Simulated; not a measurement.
# From contact to tunnelling in a linear Ni chain, part 2 of 4

Wanted: the passage from contact to tunnelling in a linear Ni chain.

DFT PBE, plane waves, PAW; relaxation of a chain's period (the session's first sound run).

So far. Step 2 (Relaxation of atoms and period): The cell's length comes to 2.180 Å with an absolute moment of 1.19 μB a cell.

### 3. Bands of the perfect wire

This step: DFT PBE, plane waves, PAW; channels and complex bands of a perfect chain.

At the relaxed period the Bloch states of the perfect chain are found at each energy: those that move forward count the open channels, and those that decay describe how a disturbance dies away inside the wire itself. An energy step of 0.035 eV is under the 0.039 eV that the program asks for its thermal average at 300 K.

The input, input.yaml:

```yaml
crystal:
  lattice:
    - [7.5, 0.0, 0.0]
    - [0.0, 7.5, 0.0]
    - [0.0, 0.0, 2.1798291847]
  atoms:
    - { symbol: Ni, position: [0.5, 0.5, 0.0], spin: 1.11 }
magnetization:
  spin_polarized: true
kpoints:
  mp_grid: { grid: [1, 1, 37] }
scf:
  occupations: { method: fermi_dirac, width: 0.05 }
hamiltonian:
  xc: pbe
output:
  transmission:
    e_range: [-2, 2]
    de: 0.035
    kmesh: [1, 1]
    reduced_basis: true
    leads: [[0, 0]]
```

The run is started by

```console
dft run input.yaml --threads 4 --pin off --max-ram 8192MiB --backend cpu --events-out ev --progress --plain --runs-dir out
```

Numbers of over 12 decimals in the logs are rounded to 6 here.

The program printed:

```text
[...]
Crystal: 1 atoms, lattice volume = 122.615 Å³
Basis set: ecut = 420 eV, 2431 PW (Γ)
Bands: 14, of which v1, the nominal top of the filled ones, is band 9 counted from 1 (8 counted from 0)
Symmetry: 16 space group operations
[...]
k-points: 19 of 37
[...]
Starting moments: Σ|m| = 1.11 μB on 1 of 1 site
[...]
SCF iter   1: F=—  HF=-5835.723274 eV  |F-HF|=—  |Δ(HF+E_count)|=         —  Δρ=2.83e-2 (↑2.83e-2 ↓1.18e-2)  dr2=1.44e0  dr2_m=1.31e-1  M=1.263 μB ∫|m|=1.277 μB  β_m=0.30  ethr=3.10e-3  ⟨swp⟩=5.3  Hψ=3116  notcnv=0
[...]
SCF iter  26: F=-5836.959328 eV  HF=-5836.959328 eV  |F-HF|=1.17e-8  |Δ(HF+E_count)|=   8.17e-9  Δρ=3.30e-6 (↑1.37e-6 ↓3.30e-6)  dr2=1.62e-8  dr2_m=1.86e-9  M=1.139 μB ∫|m|=1.182 μB  ethr=5.56e-10  ⟨swp⟩=3.1  Hψ=1849  notcnv=0
SCF 1 converged in 26 iterations: F = -5836.959328 eV  dr2 = 1.62e-8
[...]
transmission: 6 of 36 steps passed
transmission: 9 of 36 steps passed
[...]
transmission: 36 of 36 steps passed
Symmetry: 8 space group operations
[...]
SCF iter   4: F=-5836.959327 eV  HF=-5836.959327 eV  |F-HF|=3.15e-10  |Δ(HF+E_count)|=   4.97e-7  Δρ=3.06e-6 (↑1.29e-6 ↓3.06e-6)  dr2=1.56e-9  dr2_m=4.51e-9  M=1.139 μB ∫|m|=1.182 μB  ethr=5.56e-10  ⟨swp⟩=1.8  Hψ=1324  notcnv=0
an SCF along what the orbitals of the run's state read of its open shells (or to have them read: on a GPU, or by another smearing), with 8 of the crystal's symmetry operations given up, reached no lower state that the run goes on to. This is no proof of a minimum
[...]
SCF iter   3: F=—  HF=-5836.959326 eV  |F-HF|=—  |Δ(HF+E_count)|=   2.90e-6  Δρ=1.31e-4 (↑8.62e-5 ↓1.31e-4)  dr2=2.88e-5  dr2_m=1.03e-6  M=1.139 μB ∫|m|=1.181 μB  ethr=1.79e-6  ⟨swp⟩=1.0  Hψ=1489  notcnv=0
[...]
SCF converged after 26 iterations
Magnetization: 1.1391 μB (9.5695 up, 8.4305 down)
Absolute magnetization: 1.1823 μB (∫|ρ↑−ρ↓|, with the PAW one-centre terms)
[...]
Per-site moments (μB) at R_I (Å): [(1.100079, 0.899180)]
Free energy (F): -5836.959328 eV
[...]
Internal energy: -5836.938425 eV  (E = F + TS)
E sigma→0 (E₀):  -5836.948876 eV
Entropy (-TS):   -0.020903 eV (-20.903 meV/atom)
Fermi energy:    -2.848317 eV
[...]
--- Band table (eV; the first three rows and the last of 38) ---
  k-point 0 ↑: bands = [... 5 lower, -4.7019, -4.6264, -4.2699, -3.5336, -3.5336, -0.2914, -0.2914, 1.5805, ... 1 higher]
  k-point 1 ↑: bands = [... 5 lower, -4.6882, -4.6226, -4.2659, -3.5607, -3.5607, -0.2535, -0.2535, 1.6027, ... 1 higher]
  k-point 2 ↑: bands = [... 5 lower, -4.6471, -4.6114, -4.2540, -3.6384, -3.6384, -0.1430, -0.1430, 1.6693, ... 1 higher]
  k-point 18 ↓: bands = [... 5 lower, -4.7341, -3.0210, -2.6918, -2.4120, 1.3949, 5.3384, 7.5552, 7.5552, ... 1 higher]
--- Transmission ---
  basis      : 497 plane waves across, 3 finite elements along
  points     : 1, standing for a mesh of 1 x 1
  filling    : by the input's occupations and mesh, since the crystals that have channels conduct as metals do. If one of these is a semiconductor, that mesh has misplaced its level
  energies   : 115 from -2.000000 to 1.990000 eV about the Fermi level, 0.035000 eV apart; the leads are filled to 0.000000 eV, and channels, transmission and decay are at -0.005000 eV
  crystal 0  : Ni1, at the sites [0, 0], period 2.1798 Å: whole cells are its period
    offset         : up to 0.0000 Å between an atom of the period and one for which it stands
    filled         : 0.7 meV over the level at which it is neutral
    channels       : 1.000000e0 up, 5.000000e0 down
    conductance    : 4.1317e14 S/m² at 300 K; may be off by some 0.0 % by where its bands' edges are placed, 0.0 % from the distance to neutral
```

Elapsed: 43 s, on 4 threads of Arm Neoverse N1, shared host; peak memory 0.49 GiB; 2.6 min of CPU time.

This step gave:

```
energy at zero smearing                                   : -5836.9489 eV
total moment                                              : 1.139 μB
absolute moment                                           : 1.182 μB
channels at the energy nearest the Fermi level, spin up   : 1
channels at the energy nearest the Fermi level, spin down : 5
conductance of the lead as this run defines it            : 3.000 G₀
band gap                                                  : 0 eV
```

Open channels of the lead against energy, zero at the Fermi level:

| energy (eV) | spin up | spin down |
| --- | --- | --- |
| -2.000 | 3 | 1 |
| -1.790 | 4 | 3 |
| -1.615 | 5 | 3 |
| -1.405 | 6 | 3 |
| -1.195 | 5 | 4 |
| -0.985 | 5 | 4 |
| -0.810 | 4 | 4 |
| -0.600 | 1 | 5 |
| -0.390 | 1 | 6 |
| -0.215 | 1 | 6 |
| -0.005 | 1 | 5 |
| 0.205 | 1 | 4 |
| 0.415 | 1 | 4 |
| 0.590 | 1 | 3 |
| 0.800 | 1 | 1 |
| 1.010 | 1 | 1 |
| 1.185 | 1 | 1 |
| 1.395 | 1 | 1 |
| 1.605 | 1 | 1 |
| 1.815 | 1 | 1 |

Spin up; the slowest values at each energy, most degenerate partners merged, listed up to 1.5 1/Å. Table of Im kz of the slowest decaying states by energy, zero at the Fermi level:

| energy (eV) | decay 1 (Å⁻¹) | decay 2 (Å⁻¹) | decay 3 (Å⁻¹) | decay 4 (Å⁻¹) |
| --- | --- | --- | --- | --- |
| -2.000 | 0.255 | 0.561 | 0.822 | 1.32 |
| -1.790 | 0.137 | 0.682 | 1.30 | 1.31 |
| -1.615 | 0.514 | 1.29 | 1.29 | 1.45 |
| -1.405 | 1.27 | 1.27 | 1.43 | - |
| -1.195 | 0.292 | 1.25 | 1.25 | 1.40 |
| -0.985 | 0.604 | 1.22 | 1.23 | 1.38 |
| -0.810 | 0.287 | 0.749 | 1.20 | 1.22 |
| -0.600 | 0.135 | 0.241 | 0.593 | 0.876 |
| -0.390 | 0.240 | 0.361 | 0.759 | 0.974 |
| -0.215 | 0.292 | 0.434 | 0.861 | 1.04 |
| -0.005 | 0.334 | 0.507 | 0.958 | 1.11 |
| 0.205 | 0.363 | 0.567 | 1.04 | 1.08 |
| 0.415 | 0.381 | 0.619 | 1.05 | 1.10 |
| 0.590 | 0.390 | 0.658 | 1.03 | 1.11 |
| 0.800 | 0.394 | 0.700 | 1.00 | 1.10 |
| 1.010 | 0.391 | 0.737 | 0.971 | 1.09 |
| 1.185 | 0.384 | 0.766 | 0.946 | 1.08 |
| 1.395 | 0.368 | 0.798 | 0.914 | 1.06 |
| 1.605 | 0.346 | 0.827 | 0.882 | 1.05 |
| 1.815 | 0.315 | 0.848 | 0.854 | 1.04 |

Spin down; the slowest values at each energy, most degenerate partners merged, listed up to 1.5 1/Å. The Im kz of the slowest decaying states by energy, zero at the Fermi level:

| energy (eV) | decay 1 (Å⁻¹) | decay 2 (Å⁻¹) | decay 3 (Å⁻¹) | decay 4 (Å⁻¹) |
| --- | --- | --- | --- | --- |
| -2.000 | 0.233 | 0.579 | 1.05 | 1.13 |
| -1.790 | 0.497 | 0.981 | 1.08 | 1.28 |
| -1.615 | 0.415 | 0.914 | 1.02 | 1.27 |
| -1.405 | 0.280 | 0.817 | 0.949 | 1.25 |
| -1.195 | 0.690 | 0.860 | 1.23 | 1.25 |
| -0.985 | 0.507 | 0.750 | 1.21 | 1.23 |
| -0.810 | 0.205 | 0.629 | 1.19 | 1.21 |
| -0.600 | 0.408 | 1.17 | 1.19 | 1.35 |
| -0.390 | 1.15 | 1.16 | 1.32 | - |
| -0.215 | 1.13 | 1.14 | 1.30 | 1.49 |
| -0.005 | 0.461 | 1.11 | 1.12 | 1.28 |
| 0.205 | 0.249 | 0.664 | 1.09 | 1.10 |
| 0.415 | 0.554 | 0.798 | 1.06 | 1.08 |
| 0.590 | 0.226 | 0.694 | 0.885 | 1.04 |
| 0.800 | 0.162 | 0.347 | 0.817 | 0.971 |
| 1.010 | 0.221 | 0.433 | 0.913 | 0.979 |
| 1.185 | 0.249 | 0.490 | 0.953 | 0.979 |
| 1.395 | 0.267 | 0.548 | 0.922 | 1.00 |
| 1.605 | 0.271 | 0.598 | 0.890 | 0.989 |
| 1.815 | 0.264 | 0.642 | 0.856 | 0.977 |

By hand: the program gives 4.1317 × 10^14 S/m² over the cell's cross-section of 56.25 Å² = 5.625 × 10^-19 m², so one cell conducts 2.324 × 10^-4 S. Divided by G0 = 2e²/h = 7.748 × 10^-5 S this is 3.00 G0, a resistance of 4.30 kΩ.

At the computed energy nearest the Fermi level there are 1 spin-up and 5 spin-down channels, and the thermal average gives 3.00 G₀.

### 4. The open system, stretch of the bond -0.2 Å, k-mesh 1×1×5

This step: DFT PBE, plane waves, PAW; transmission of a junction in a chain.

System of this step: linear Ni chain. The cell holds 13 atoms: 13 Ni. Cell: a = 7.500 Å, b = 7.500 Å, c = 28.138 Å, α = 90.0°, β = 90.0°, γ = 90.0°. Vacuum lies along a and b. The structure's axis is c.

The cell is now read as a scatterer between two semi-infinite leads, named by two sites one period apart. The scattering states in its self-consistent potential are matched to the leads' states at each energy. One point across is taken, as for a wire in vacuum.

The input, input.yaml:

```yaml
crystal:
  lattice:
    - [7.5, 0.0, 0.0]
    - [0.0, 7.5, 0.0]
    - [0.0, 0.0, 28.1377794009]
  atoms:
    - { symbol: Ni, position: [0.5, 0.5, 0.0], spin: 1.11 }
    - { symbol: Ni, position: [0.5, 0.5, 0.077469837], spin: 1.11 }
    - { symbol: Ni, position: [0.5, 0.5, 0.154939674], spin: 1.11 }
    - { symbol: Ni, position: [0.5, 0.5, 0.232409511], spin: 1.11 }
    - { symbol: Ni, position: [0.5, 0.5, 0.309879348], spin: 1.11 }
    - { symbol: Ni, position: [0.5, 0.5, 0.387349185], spin: 1.11 }
    - { symbol: Ni, position: [0.5, 0.5, 0.457711141], spin: 1.11 }
    - { symbol: Ni, position: [0.5, 0.5, 0.535180978], spin: 1.11 }
    - { symbol: Ni, position: [0.5, 0.5, 0.612650815], spin: 1.11 }
    - { symbol: Ni, position: [0.5, 0.5, 0.690120652], spin: 1.11 }
    - { symbol: Ni, position: [0.5, 0.5, 0.767590489], spin: 1.11 }
    - { symbol: Ni, position: [0.5, 0.5, 0.845060326], spin: 1.11 }
    - { symbol: Ni, position: [0.5, 0.5, 0.922530163], spin: 1.11 }
magnetization:
  spin_polarized: true
kpoints:
  mp_grid: { grid: [1, 1, 5] }
scf:
  occupations: { method: fermi_dirac, width: 0.05 }
hamiltonian:
  xc: pbe
output:
  transmission:
    e_range: [-2, 2]
    de: 0.035
    kmesh: [1, 1]
    reduced_basis: true
    leads: [[12, 0]]
  dos: { projected: true, e_range: [-4, 3] }
  write_potential: true
  write_density: true
  volumetric_format: npy
```

The program printed:

```text
[...]
Crystal: 13 atoms, lattice volume = 1582.750 Å³
Basis set: ecut = 420 eV, 30967 PW (Γ)
Bands: 150, of which v1, the nominal top of the filled ones, is band 117 counted from 1 (116 counted from 0)
Symmetry: 16 space group operations
[...]
k-points: 3 of 5
[...]
Starting moments: Σ|m| = 14.43 μB on 13 of 13 sites
[...]
SCF iter   1: F=—  HF=-75863.169005 eV  |F-HF|=—  |Δ(HF+E_count)|=         —  Δρ=3.02e-2 (↑3.02e-2 ↓1.24e-2)  dr2=2.07e1  dr2_m=2.02e0  M=16.689 μB ∫|m|=16.814 μB  β_m=0.30  ethr=3.10e-3  ⟨swp⟩=7.2  Hψ=3578  notcnv=0  defer=12
[...]
SCF iter  28: F=-75880.282034 eV  HF=-75880.282034 eV  |F-HF|=7.76e-8  |Δ(HF+E_count)|=   2.21e-9  Δρ=2.23e-6 (↑2.05e-7 ↓2.23e-6)  dr2=8.59e-8  dr2_m=1.67e-8  M=14.874 μB ∫|m|=15.390 μB  ethr=6.20e-12  ⟨swp⟩=10.7  Hψ=3796  notcnv=0
SCF 1 converged in 28 iterations: F = -75880.282034 eV  dr2 = 8.59e-8
[...]
transmission: 70 of 420 steps passed
transmission: 105 of 420 steps passed
[...]
transmission: 420 of 420 steps passed
Symmetry: 8 space group operations
[...]
Starting moments: Σ|m| = 14.43 μB on 13 of 13 sites; this step starts from the density that it was given
[...]
SCF iter   3: F=—  HF=-75880.282829 eV  |F-HF|=—  |Δ(HF+E_count)|=   1.19e-6  Δρ=1.37e-3 (↑1.97e-4 ↓1.37e-3)  dr2=5.00e-2  dr2_m=5.96e-3  M=14.891 μB ∫|m|=15.414 μB  ethr=4.27e-7  ⟨swp⟩=1.0  Hψ=2553  notcnv=0
[...]
WARN: The output density's exchange-correlation potential varies sharply where the density is thin. Do not read a vacuum level from v_tot or v_xc, or from such a field of the output density. On a cell that repeats whose density bears no net charge and no dipole along the vacuum's axis use v_es (v_loc + v_h of the components); under efield.dipole_correction with no amplitude use v_es + v_field, which holds any externa [...]
SCF converged after 28 iterations
Magnetization: 14.8736 μB (124.4368 up, 109.5632 down)
Absolute magnetization: 15.3927 μB (∫|ρ↑−ρ↓|, with the PAW one-centre terms)
[...]
Per-site moments (μB) at R_I (Å): [(1.104980, 0.899180), (1.106863, 0.899180), (1.107482, 0.899180), (1.103026, 0.899180), (1.090135, 0.899180), (1.072960, 0.816680), (1.072960, 0.816680), (1.090135, 0.899180), (1.103026, 0.899180), (1.107482, 0.899180), (1.106863, 0.899180), (1.104980, 0.899180), (1.103992, 0.899180)]
Free energy (F): -75880.282034 eV
[...]
Internal energy: -75880.010819 eV  (E = F + TS)
E sigma→0 (E₀):  -75880.146427 eV
Entropy (-TS):   -0.271215 eV (-20.863 meV/atom)
Fermi energy:    -2.845518 eV
[...]
--- Band table (eV; the first three rows and the last of 6) ---
  k-point 0 ↑: bands = [... 113 lower, -3.7439, -3.7237, -3.7159, -3.7121, -3.7121, -3.6493, -3.6260, -3.6094, ... 29 higher]
  k-point 1 ↑: bands = [... 113 lower, -3.7750, -3.7667, -3.7287, -3.7134, -3.6692, -3.6557, -3.6557, -3.5997, ... 29 higher]
  k-point 2 ↑: bands = [... 113 lower, -3.7728, -3.7522, -3.7382, -3.7111, -3.7101, -3.6031, -3.6031, -3.5906, ... 29 higher]
  k-point 2 ↓: bands = [... 113 lower, -2.7170, -2.7112, -2.6951, -2.6951, -2.6875, -2.5663, -2.4988, -2.3739, ... 29 higher]
--- Transmission ---
  basis      : 497 plane waves across, 35 finite elements along
  points     : 1, standing for a mesh of 1 x 1
[...]
crystal 0  : Ni1, at the sites [12, 0], period 2.1798 Å, over 28.34 Å; its Hamiltonian steps by up to 2.3 meV
[...]
filled         : 5.3 meV under the level at which it is neutral
    channels       : 1.000000e0 up, 5.000000e0 down
[...]
junction   : crystal 0 to crystal 0, -1.78 to 24.18 Å
    transmission   : 9.998158e-1 up, 4.799176e0 down
    error estimate : 2.817059e-5 up, 2.926213e-3 down from the reduction of the transverse basis, at the most 1.925650e-2 at -0.425000 eV
    conductance    : 3.9849e14 S/m² at 300 K (3.9842e14 on every other energy)
    error estimate : 0.0 % from the energy spacing and 0.0 % from band edges of the leads and from resonances (wavevectors taken as independent; lower de), 0.0 % from the reduction of the transverse basis, 0.0 % from the steps of its leads' Hamiltonians or their offsets (lay more layers), 0.0 % from the distance to neutral
    resistance     : 2.6186e-6 Ω µm² beyond half of each lead's own
```

Run time: 6.4 min. Hardware: 4 threads; peak memory 5 GiB.

This step gave:

```yaml
energy_at_zero_smearing: -75880.1464 eV
total_moment: 14.87 μB
absolute_moment: 15.39 μB
transmission_at_the_energy_nearest_the_fermi_level_spin_up: 0.9998
transmission_at_the_energy_nearest_the_fermi_level_spin_down: 4.799
step_of_the_lead_s_hamiltonian: 2.3 meV
conductance_of_the_junction: 2.893 G₀
```

Table of transmission by energy, zero at the Fermi level:

| energy (eV) | spin up | spin down |
| --- | --- | --- |
| -2.000 | 2.56 | 0.940 |
| -1.790 | 3.27 | 1.46 |
| -1.615 | 4.29 | 1.96 |
| -1.405 | 4.78 | 2.05 |
| -1.265 | 5.18 | 2.49 |
| -1.195 | 4.67 | 2.77 |
| -0.985 | 4.88 | 3.27 |
| -0.810 | 3.37 | 3.51 |
| -0.600 | 0.998 | 4.33 |
| -0.390 | 0.999 | 4.94 |
| -0.215 | 1.000 | 5.33 |
| -0.005 | 1.000 | 4.80 |
| 0.205 | 1.000 | 3.81 |
| 0.415 | 1.000 | 3.30 |
| 0.590 | 1.000 | 2.28 |
| 0.800 | 1.000 | 1.000 |
| 1.010 | 1.000 | 1.000 |
| 1.185 | 1.000 | 1 |
| 1.395 | 1.000 | 1.000 |
| 1.605 | 0.999 | 1.000 |
| 1.815 | 0.999 | 1.000 |

The open channels of the lead by energy, zero at the Fermi level:

| energy (eV) | spin up | spin down |
| --- | --- | --- |
| -2.000 | 3 | 1 |
| -1.790 | 5 | 3 |
| -1.615 | 5 | 3 |
| -1.405 | 6 | 3 |
| -1.195 | 5 | 4 |
| -0.985 | 5 | 4 |
| -0.810 | 4 | 4 |
| -0.600 | 1 | 5 |
| -0.390 | 1 | 6 |
| -0.215 | 1 | 6 |
| -0.005 | 1 | 5 |
| 0.205 | 1 | 4 |
| 0.415 | 1 | 4 |
| 0.590 | 1 | 3 |
| 0.800 | 1 | 1 |
| 1.010 | 1 | 1 |
| 1.185 | 1 | 1 |
| 1.395 | 1 | 1 |
| 1.605 | 1 | 1 |
| 1.815 | 1 | 1 |

Projected DOS an atom over height of the atomic layer and energy from the Fermi level. Layers: Ni Ni Ni Ni Ni Ni Ni Ni Ni Ni Ni Ni Ni (hydrogen named only where alone); broadened by a Gaussian of 0.15 eV, since few k-points sample the long cell.

Ten even steps from '0' (0.14 states/eV) to '9' (5.01 states/eV), each cell a mean:
```
0000000000000
0000000000000
0000000000000
1111222211111
3332222223333
4444433444444
6566644666566
6767755776766
7777877877777
8888888888888
8998977989989
9999988999999
8888766788888
5555455455556
2221355312222
1111222211111
2223200232222
2232100123222
1111133111111
0000022000000
0000000000000
0000011000001
```
Columns: height of the atomic layer (Å) from 0 to 26.0; rows upwards: energy from the Fermi level (eV) from -3.98 to 1.47.

Site moment by atom:

| atom | site moment (μB) |
| --- | --- |
| Ni1 | 1.10 |
| Ni2 | 1.11 |
| Ni3 | 1.11 |
| Ni4 | 1.10 |
| Ni5 | 1.09 |
| Ni6 | 1.07 |
| Ni7 | 1.07 |
| Ni8 | 1.09 |
| Ni9 | 1.10 |
| Ni10 | 1.11 |
| Ni11 | 1.11 |
| Ni12 | 1.10 |
| Ni13 | 1.10 |

By hand: the program gives 3.9849 × 10^14 S/m² over the cell's cross-section of 56.25 Å² = 5.625 × 10^-19 m², so one cell conducts 2.242 × 10^-4 S. Divided by G0 = 2e²/h = 7.748 × 10^-5 S this is 2.89 G0, a resistance of 4.46 kΩ.

The conductance is 2.89 G₀, with 1 spin-up and 5 spin-down channels open in the lead. The lead's Hamiltonian steps by 2.3 meV, which the program lets pass, though it counts in the error estimate.

(Continued in part 3 of 4.)

[Logs are printed without paths, hosts, clocks, repeated set-up lines and the standing remarks that a program may print on its own settings, such as how far it seeks lower states.]

[Hosts, paths, dates, database ids (printed as entryN), source tags and the programs' standing remarks are cut or masked in the printed files.]
